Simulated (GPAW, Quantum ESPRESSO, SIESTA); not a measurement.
## fcc Rh: pressure against volume, fitted and tested on a withheld row

System: fcc Rh, 1 Rh in the cell, space group Fm-3m.

Method: Kohn-Sham DFT, PBE, GBRV 1.5 ultrasoft pseudopotentials, plane waves (Quantum ESPRESSO 7.5). Settings shared by all rows: setting pp gbrv-pbe-1.5, setting xc PBE, setting ecut 45, setting ecutrho 270, setting stress on, setting alpha 0.3, setting mix plain, setting width 0.1, setting sym 1, setting ε 1.00e-8, setting k (14, 14, 14), 14×14×14 k-mesh.

Each row is one run; the cell is scaled evenly and the fractional positions agree within 0.0002.

The table, with one value held back (times on 2 MPI ranks of AMD EPYC 9B45 (Zen 5), shared host):

```csv
volume (Å³/atom),pressure (GPa),time
12.922,?,3.2 s
13.203,19.74,3.2 s
13.484,12.67,3.2 s
13.765,6.48,3.4 s
14.045,0.95,3.4 s
14.326,-4.03,3.2 s
14.607,-8.35,3.3 s
14.888,-12.15,3.3 s
15.169,-15.47,3.3 s
```

Choose a law, fit it, and give the withheld pressure (volume = 12.922 Å³/atom).

**Law.** The bulk modulus is B = −dP/d ln V, and it changes with volume, so the pressure is fitted as a parabola in u = ln(V/14.045). In symbols, P = c0 + c1 u + c2 u², with pressure in GPa.

**Fit.** Least squares on 8 rows gives c0 = 0.93117, c1 = -262.994 and c2 = 654.43.

```csv
volume (Å³/atom),u,computed,fit,computed − fit
13.203,-0.061822,19.74,19.691,0.049
13.484,-0.040763,12.67,12.739,-0.069
13.765,-0.020137,6.48,6.493,-0.013
14.045,0,0.95,0.931,0.019
14.326,0.01981,-4.03,-4.022,-0.008
14.607,0.039234,-8.35,-8.380,0.030
14.888,0.058289,-12.15,-12.175,0.025
15.169,0.076987,-15.47,-15.437,-0.033
```

At V = 14.045, where u = 0, the slope gives B = −dP/d ln V = 263 GPa. The fit crosses zero pressure at u = 0.00357, V = 14.1 Å³/atom.

**Prediction.** At volume = 12.922 Å³/atom, u = -0.083335, so the law predicts 27.393 GPa. The computed value is 27.76 GPa, 0.367 above the prediction (1.3 % of it). The row lies beyond the fitted rows, so this is an extrapolation. The miss is 10 times the rms residual of the fit, 0.036.

[Logs are printed without paths, hosts, clocks, repeated set-up lines and the standing remarks that a program may print on its own settings, such as how far it seeks lower states.]

[Hosts, paths, dates, database ids (printed as entryN), source tags and the programs' standing remarks are cut or masked in the printed files.]
